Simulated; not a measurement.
# Amorphous SiO: valence band and core levels, part 3 of 7

Wanted: XPS lines and valence band of amorphous SiO, from a random start taken through short hot and cool dynamics.

DFT, LDA, plane-wave PAW, scalar-relativistic; PAW set soft_1.

So far. Step 3 (Dynamics at 3400 K): Beyond half the shortest lattice vector, 4.0 Å, g(r) counts periodic images.

### Step 4. Dynamics at 1870 K

A short run with the thermostat set to 1870 K, starting from rest and too brief to equilibrate, lets it settle further; the cutoff and mesh are cut down, since only a plausible structure is wanted.

Input file input.yaml:

```yaml
crystal:
  lattice:
    - [7.9933902033, 0.0, 0.0]
    - [0.0, 7.9933902033, 0.0]
    - [0.0, 0.0, 7.9933902033]
  atoms:
    - { symbol: Si, position: [-0.025326879, 0.6423612901, 0.8821323382] }
    - { symbol: Si, position: [0.6584180393, 0.0759494895, 0.3620688392] }
    - { symbol: Si, position: [0.5347642107, 0.2695669128, 0.6444202039] }
    - { symbol: Si, position: [-0.1004767061, 0.3148134302, 0.0966980883] }
    - { symbol: Si, position: [0.5964179064, 0.6518644934, 0.8436839075] }
    - { symbol: Si, position: [0.7977285932, 0.1029642939, -0.2344942371] }
    - { symbol: Si, position: [1.1135570404, 0.9225539909, 0.3304671365] }
    - { symbol: Si, position: [1.1741491054, 0.1587116185, 0.4815280067] }
    - { symbol: Si, position: [0.5053996312, 0.9567522829, 0.5910140664] }
    - { symbol: Si, position: [0.8553466067, 0.9591718132, 0.2696827303] }
    - { symbol: Si, position: [0.2932753825, 0.8205862164, -0.0063446472] }
    - { symbol: Si, position: [0.5651953922, 0.6574962053, 1.1973478368] }
    - { symbol: Si, position: [0.4361682491, 0.2124348784, -0.041104929] }
    - { symbol: Si, position: [0.9943036953, 0.5616039603, 0.4804488999] }
    - { symbol: Si, position: [0.4296430947, 0.3021217813, 0.3091678405] }
    - { symbol: O, position: [0.9730590109, 0.6298578103, 0.6789525578] }
    - { symbol: O, position: [1.3204495167, 1.12974352, 0.6335435013] }
    - { symbol: O, position: [0.4372579385, 0.6619023737, 0.0102255716] }
    - { symbol: O, position: [0.4654376137, 0.5325450189, 0.3020105226] }
    - { symbol: O, position: [1.0753109441, 0.3272618038, -0.4430693731] }
    - { symbol: O, position: [0.5990691364, 1.0496914904, -0.1997856603] }
    - { symbol: O, position: [1.2326558723, 0.2293470537, 0.2919227121] }
    - { symbol: O, position: [0.1760706517, 0.6868978302, 0.8913562361] }
    - { symbol: O, position: [0.3153598166, 0.9931566969, -0.0550891698] }
    - { symbol: O, position: [0.7698597537, -0.0534155268, 0.5161694962] }
    - { symbol: O, position: [0.7017724688, 0.5600537524, 1.0225673625] }
    - { symbol: O, position: [0.7217322052, 0.2888495992, 0.6832542984] }
    - { symbol: O, position: [0.7109318418, 0.8063690397, 0.1980120772] }
    - { symbol: O, position: [0.4630936678, 0.4090418, 0.7751736454] }
    - { symbol: O, position: [0.9727779268, 0.3715098922, -0.0702124222] }
kpoints:
  mp_grid: { grid: [1, 1, 1] }
scf:
  occupations: { method: fermi_dirac, width: 0.1 }
  n_extra_bands: 21
hamiltonian:
  xc: lda
  pseudopotentials: { kind: paw, paw: { folder: soft_1 }, xc_functional: pbe }
output:
  forces: true
basis:
  ecutwfc: 320
md:
  timestep: 1.5
  n_steps: 396
  ensemble: nvt_langevin
  temperature: 1870
  seed: 0
```

On the command line:

```bash
$ dft run input.yaml --threads 8 --pin off --max-ram 23552MiB --backend cpu --events-out ev --progress --plain --runs-dir out
```

Numbers of over 12 decimals in the logs are rounded to 6 here.

Log:

```text
[...]
Crystal: 30 atoms, lattice volume = 510.732 Å³
Basis set: ecut = 320 eV, 6619 PW (Γ)
Bands: 96, of which v1, the nominal top of the filled ones, is band 75 counted from 1 (74 counted from 0)
Symmetry: 1 space group operations
k-points: 1
[...]
SCF iter   1: F=—  HF=-17458.376971 eV  |F-HF|=—  |Δ(HF+E_count)|=         —  Δρ=6.58e-2  dr2=6.23e1  ethr=3.10e-3  ⟨swp⟩=9.0  Hψ=548  notcnv=0  defer=3
[...]
SCF iter  13: F=-17445.843317 eV  HF=-17445.843317 eV  |F-HF|=1.30e-8  |Δ(HF+E_count)|=   5.40e-9  Δρ=2.11e-6  dr2=2.31e-8  ethr=2.00e-11  ⟨swp⟩=5.0  Hψ=360  notcnv=0
SCF 1 converged in 13 iterations: F = -17445.843317 eV  dr2 = 2.31e-8
[...]
md step     0: t =     0.00 fs  T =     0.0 K  F+E_penalty+E_count = -17445.84331697 eV  E_kin = 0.000000 eV  (13 SCF iters)
[...]
SCF iter   7: F=-17446.061543 eV  HF=-17446.061543 eV  |F-HF|=1.67e-8  |Δ(HF+E_count)|=   2.30e-8  Δρ=2.04e-6  dr2=2.68e-8  ethr=2.00e-11  ⟨swp⟩=5.0  Hψ=373  notcnv=0
SCF 2 converged in 7 iterations: F = -17446.061543 eV  dr2 = 2.68e-8
md step     1: t =     1.50 fs  T =   116.3 K  F+E_penalty+E_count = -17446.06154343 eV  E_kin = 0.450920 eV  (7 SCF iters)
[...]
SCF iter   8: F=-17446.633076 eV  HF=-17446.633076 eV  |F-HF|=1.65e-8  |Δ(HF+E_count)|=   1.03e-8  Δρ=1.92e-6  dr2=2.50e-8  ethr=2.00e-11  ⟨swp⟩=5.0  Hψ=351  notcnv=0
SCF 3 converged in 8 iterations: F = -17446.633076 eV  dr2 = 2.50e-8
md step     2: t =     3.00 fs  T =   331.6 K  F+E_penalty+E_count = -17446.63307601 eV  E_kin = 1.285751 eV  (8 SCF iters)
[... from here on, the SCF cycles and remarks between the steps are left out ...]
md step     3: t =     4.50 fs  T =   535.5 K  F+E_penalty+E_count = -17447.36209757 eV  E_kin = 2.076628 eV  (9 SCF iters)
md step     4: t =     6.00 fs  T =   742.4 K  F+E_penalty+E_count = -17448.09989057 eV  E_kin = 2.878826 eV  (9 SCF iters)
md step     5: t =     7.50 fs  T =   907.0 K  F+E_penalty+E_count = -17448.76425201 eV  E_kin = 3.517256 eV  (6 SCF iters)
md step     6: t =     9.00 fs  T =  1007.5 K  F+E_penalty+E_count = -17449.30377099 eV  E_kin = 3.907056 eV  (6 SCF iters)
md step     7: t =    10.50 fs  T =  1005.5 K  F+E_penalty+E_count = -17449.69512603 eV  E_kin = 3.898956 eV  (7 SCF iters)
md step     8: t =    12.00 fs  T =  1122.7 K  F+E_penalty+E_count = -17449.99436926 eV  E_kin = 4.353454 eV  (7 SCF iters)
md step     9: t =    13.50 fs  T =  1279.0 K  F+E_penalty+E_count = -17450.26518227 eV  E_kin = 4.959528 eV  (7 SCF iters)
md step    10: t =    15.00 fs  T =  1359.3 K  F+E_penalty+E_count = -17450.51997488 eV  E_kin = 5.271088 eV  (8 SCF iters)
md step    11: t =    16.50 fs  T =  1413.4 K  F+E_penalty+E_count = -17450.77831424 eV  E_kin = 5.481040 eV  (6 SCF iters)
md step    12: t =    18.00 fs  T =  1510.2 K  F+E_penalty+E_count = -17451.07296124 eV  E_kin = 5.856445 eV  (7 SCF iters)
md step    13: t =    19.50 fs  T =  1687.8 K  F+E_penalty+E_count = -17451.40470298 eV  E_kin = 6.544786 eV  (6 SCF iters)
md step    14: t =    21.00 fs  T =  1659.7 K  F+E_penalty+E_count = -17451.74624121 eV  E_kin = 6.435885 eV  (6 SCF iters)
md step    15: t =    22.50 fs  T =  1784.4 K  F+E_penalty+E_count = -17452.10083322 eV  E_kin = 6.919617 eV  (6 SCF iters)
md step    16: t =    24.00 fs  T =  1876.8 K  F+E_penalty+E_count = -17452.46782786 eV  E_kin = 7.277706 eV  (6 SCF iters)
md step    17: t =    25.50 fs  T =  2164.4 K  F+E_penalty+E_count = -17452.86749700 eV  E_kin = 8.393108 eV  (6 SCF iters)
md step    18: t =    27.00 fs  T =  2167.1 K  F+E_penalty+E_count = -17453.25241240 eV  E_kin = 8.403753 eV  (6 SCF iters)
md step    19: t =    28.50 fs  T =  2208.7 K  F+E_penalty+E_count = -17453.53656002 eV  E_kin = 8.564777 eV  (6 SCF iters)
md step    20: t =    30.00 fs  T =  2202.6 K  F+E_penalty+E_count = -17453.66916565 eV  E_kin = 8.541116 eV  (9 SCF iters)
md step    21: t =    31.50 fs  T =  2107.9 K  F+E_penalty+E_count = -17453.65123032 eV  E_kin = 8.174120 eV  (7 SCF iters)
md step    22: t =    33.00 fs  T =  1986.7 K  F+E_penalty+E_count = -17453.52391475 eV  E_kin = 7.704095 eV  (7 SCF iters)
md step    23: t =    34.50 fs  T =  1962.1 K  F+E_penalty+E_count = -17453.35129106 eV  E_kin = 7.608669 eV  (7 SCF iters)
md step    24: t =    36.00 fs  T =  1897.6 K  F+E_penalty+E_count = -17453.18393067 eV  E_kin = 7.358525 eV  (7 SCF iters)
md step    25: t =    37.50 fs  T =  1952.2 K  F+E_penalty+E_count = -17453.08104823 eV  E_kin = 7.570082 eV  (7 SCF iters)
md step    26: t =    39.00 fs  T =  1871.4 K  F+E_penalty+E_count = -17453.04546483 eV  E_kin = 7.256880 eV  (8 SCF iters)
md step    27: t =    40.50 fs  T =  1857.6 K  F+E_penalty+E_count = -17453.01316228 eV  E_kin = 7.203368 eV  (7 SCF iters)
md step    28: t =    42.00 fs  T =  1895.0 K  F+E_penalty+E_count = -17452.95887473 eV  E_kin = 7.348390 eV  (7 SCF iters)
md step    29: t =    43.50 fs  T =  1794.6 K  F+E_penalty+E_count = -17452.86992550 eV  E_kin = 6.958947 eV  (7 SCF iters)
md step    30: t =    45.00 fs  T =  1791.2 K  F+E_penalty+E_count = -17452.77468355 eV  E_kin = 6.945791 eV  (11 SCF iters)
md step    31: t =    46.50 fs  T =  1795.6 K  F+E_penalty+E_count = -17452.73066041 eV  E_kin = 6.962871 eV  (7 SCF iters)
md step    32: t =    48.00 fs  T =  1797.6 K  F+E_penalty+E_count = -17452.72973190 eV  E_kin = 6.970661 eV  (8 SCF iters)
md step    33: t =    49.50 fs  T =  1886.0 K  F+E_penalty+E_count = -17452.75498263 eV  E_kin = 7.313480 eV  (8 SCF iters)
md step    34: t =    51.00 fs  T =  1911.7 K  F+E_penalty+E_count = -17452.78044612 eV  E_kin = 7.413074 eV  (9 SCF iters)
md step    35: t =    52.50 fs  T =  1945.2 K  F+E_penalty+E_count = -17452.79929657 eV  E_kin = 7.543114 eV  (9 SCF iters)
md step    36: t =    54.00 fs  T =  2004.8 K  F+E_penalty+E_count = -17452.83339683 eV  E_kin = 7.774168 eV  (9 SCF iters)
md step    37: t =    55.50 fs  T =  2010.7 K  F+E_penalty+E_count = -17452.90790512 eV  E_kin = 7.796929 eV  (8 SCF iters)
md step    38: t =    57.00 fs  T =  2114.3 K  F+E_penalty+E_count = -17453.07459834 eV  E_kin = 8.198966 eV  (9 SCF iters)
md step    39: t =    58.50 fs  T =  2072.9 K  F+E_penalty+E_count = -17453.29019809 eV  E_kin = 8.038127 eV  (9 SCF iters)
[...]
md step    59: t =    88.50 fs  T =  1998.0 K  F+E_penalty+E_count = -17453.34399966 eV  E_kin = 7.747895 eV  (7 SCF iters)
md step    60: t =    90.00 fs  T =  1957.2 K  F+E_penalty+E_count = -17453.24294776 eV  E_kin = 7.589687 eV  (10 SCF iters)
md step    61: t =    91.50 fs  T =  2031.6 K  F+E_penalty+E_count = -17453.18394841 eV  E_kin = 7.878304 eV  (7 SCF iters)
md step    62: t =    93.00 fs  T =  1958.8 K  F+E_penalty+E_count = -17453.15897805 eV  E_kin = 7.595850 eV  (7 SCF iters)
md step    63: t =    94.50 fs  T =  1878.1 K  F+E_penalty+E_count = -17453.16795149 eV  E_kin = 7.282928 eV  (7 SCF iters)
md step    64: t =    96.00 fs  T =  1909.9 K  F+E_penalty+E_count = -17453.21167288 eV  E_kin = 7.406122 eV  (9 SCF iters)
md step    65: t =    97.50 fs  T =  1954.3 K  F+E_penalty+E_count = -17453.25496921 eV  E_kin = 7.578504 eV  (8 SCF iters)
md step    66: t =    99.00 fs  T =  2070.5 K  F+E_penalty+E_count = -17453.30844983 eV  E_kin = 8.028857 eV  (9 SCF iters)
md step    67: t =   100.50 fs  T =  2008.4 K  F+E_penalty+E_count = -17453.38658390 eV  E_kin = 7.788195 eV  (8 SCF iters)
md step    68: t =   102.00 fs  T =  2089.9 K  F+E_penalty+E_count = -17453.49163330 eV  E_kin = 8.104084 eV  (8 SCF iters)
md step    69: t =   103.50 fs  T =  2167.6 K  F+E_penalty+E_count = -17453.59431975 eV  E_kin = 8.405625 eV  (8 SCF iters)
[...]
SCF iter  11: F=-17453.674298 eV  HF=-17453.674298 eV  |F-HF|=1.12e-8  |Δ(HF+E_count)|=   4.75e-9  Δρ=1.36e-6  dr2=1.53e-8  ethr=2.00e-11  ⟨swp⟩=4.0  Hψ=311  notcnv=0
SCF 71 converged in 11 iterations: F = -17453.674298 eV  dr2 = 1.53e-8
[...]
md step    70: t =   105.00 fs  T =  2138.4 K  F+E_penalty+E_count = -17453.67429762 eV  E_kin = 8.292480 eV  (11 SCF iters)
SCF iter   1: F=—  HF=-17453.695928 eV  |F-HF|=—  |Δ(HF+E_count)|=         —  Δρ=6.17e-4  dr2=1.34e-3  ethr=1.03e-5  ⟨swp⟩=4.0  Hψ=286  notcnv=0  defer=5
[...]
SCF iter   8: F=-17453.695548 eV  HF=-17453.695548 eV  |F-HF|=1.18e-8  |Δ(HF+E_count)|=
```

Elapsed: 3.5 min, on 8 threads of Intel Xeon 6975P-C (Granite Rapids), shared host; peak memory 0.48 GiB.

Rows from the run:

| time (fs) | T (K) | potential (meV/atom) |
| --- | --- | --- |
| 0.0 | 0 | 0.0 |
| 39.0 | 1871 | -240.1 |
| 79.5 | 2311 | -256.9 |
| 118.5 | 2419 | -282.3 |
| 159.0 | 1900 | -325.1 |
| 198.0 | 2544 | -414.2 |
| 237.0 | 1957 | -449.8 |
| 277.5 | 2112 | -430.7 |
| 316.5 | 2561 | -466.0 |
| 357.0 | 1906 | -403.5 |
| 396.0 | 1910 | -392.2 |
| 435.0 | 2385 | -453.9 |
| 475.5 | 1882 | -413.6 |
| 514.5 | 2304 | -401.8 |
| 555.0 | 1800 | -382.4 |
| 594.0 | 1683 | -429.7 |

Mean square displacement at the end: Si 2.8 Å², O 2.6 Å².

Positions (Å) and forces (eV/Å) at 594.0 fs:

```xyz
30
Lattice="7.993 0.000 0.000 0.000 7.993 0.000 0.000 0.000 7.993" Properties=species:S:1:pos:R:3:forces:R:3 pbc="T T T"
Si    1.005    7.374    7.205    0.893    1.444   -0.211
Si    4.414    0.768    3.516    0.035   -0.539    0.189
Si    4.148    2.177    5.400    0.238    0.998    0.844
Si    0.004    4.617   -1.320   -1.372    0.083   -1.286
Si    4.990    4.895    5.918    2.014    1.342    0.845
Si    6.738    2.483   -3.998    1.666    1.382    0.244
Si    8.731    8.180    1.506   -0.099    0.301   -0.691
Si    9.696    2.095    2.593   -1.520    2.705    1.221
Si    4.165    7.281    6.149    0.773   -0.511   -0.960
Si    6.283    8.194    1.181    1.937   -2.818   -0.672
Si    2.751    7.053    1.029   -0.886   -5.025    0.539
Si    5.194    5.417    8.972    1.354   -0.628    1.682
Si    4.526    1.632    0.587    0.852   -0.518   -3.701
Si   10.210    7.825    4.638    1.121    0.153   -4.345
Si    4.538    3.000    2.269   -1.955   -0.849    2.073
O     9.666    8.329    6.018   -3.435    0.396    4.114
O    10.008    9.569    4.070    1.354   -2.168    1.523
O     3.764    5.828    1.722   -0.371    1.997   -1.804
O     5.702    4.102    2.022   -1.063    2.374   -0.834
O     8.212    2.995   -4.567   -0.550   -1.224   -1.283
O     4.404   10.323   -0.942   -0.290   -1.512    0.888
O    10.828    3.334    2.340    0.149   -0.968   -0.423
O     2.441    6.467    7.384    0.486    0.215    1.940
O     3.486    8.391    0.912    1.807    3.078   -0.502
O     5.646    0.066    2.666    0.073   -0.137    1.206
O     5.045    4.667    7.581   -0.363   -0.063   -1.359
O     6.607    4.151    5.460    0.282    1.497    1.629
O     6.473    6.424    0.783   -2.563    1.823    2.018
O     4.147    3.843    5.087   -1.388   -1.589   -0.603
O     7.820    6.287   -1.008    0.819   -1.238   -2.282
```

From the last frames. The pair distribution g(r) by r; read off at these points:

| r (Å) | Si–Si | Si–O | O–O |
| --- | --- | --- | --- |
| 0.03 | 0 | 0 | 0 |
| 0.31 | 0 | 0 | 0 |
| 0.59 | 0 | 0 | 0 |
| 0.80 | 0 | 0 | 0 |
| 1.08 | 0 | 0 | 0 |
| 1.36 | 0 | 0 | 0 |
| 1.64 | 0 | 6.21 | 0 |
| 1.85 | 0 | 2.16 | 0 |
| 2.13 | 0.709 | 0 | 0 |
| 2.34 | 2.82 | 0 | 0.706 |
| 2.41 | 0.998 | 0.111 | 1.33 |
| 2.55 | 2.87 | 0.396 | 0.693 |
| 2.69 | 0 | 0.267 | 3.47 |
| 2.83 | 2.01 | 0.644 | 2.57 |
| 2.90 | 1.23 | 0.192 | 1.38 |
| 2.97 | 2.48 | 1.32 | 1.39 |
| 3.11 | 2.73 | 1.77 | 0.400 |
| 3.18 | 1.15 | 1.63 | 0.701 |
| 3.46 | 1.02 | 1.62 | 0.377 |
| 3.74 | 1.38 | 1.06 | 0.830 |
| 3.95 | 0.289 | 1.18 | 0.703 |
| 4.23 | 0.829 | 0.631 | 0.397 |
| 4.51 | 1.21 | 1.79 | 0.793 |
| 4.79 | 0.844 | 0.872 | 0.900 |
| 5.00 | 0.981 | 0.904 | 1.08 |
| 5.28 | 1.07 | 0.695 | 1.41 |
| 5.56 | 1.19 | 0.794 | 1.13 |

Beyond half the shortest lattice vector, 4.0 Å, g(r) counts periodic images.

Numbers from this step:

| Quantity | Value |
| --- | --- |
| free energy | -17458.7330 eV |
| energy at zero smearing | -17458.6956 eV |
| smearing term TS | 0.07475 eV |
| Fermi energy | 4.694 eV |
| gap on the k-mesh | 0.6326 eV |

(Part 3 of 7 ends here.)

[Logs are printed without paths, hosts, clocks, repeated set-up lines and the standing remarks that a program may print on its own settings, such as how far it seeks lower states.]

[Hosts, paths, dates, database ids (printed as entryN), source tags and the programs' standing remarks are cut or masked in the printed files.]

[Maps of the electrostatic potential energy from the program leave out the sawtooth potential of an applied field or a dipole correction, so their vacuum need not be flat; work functions include it.]
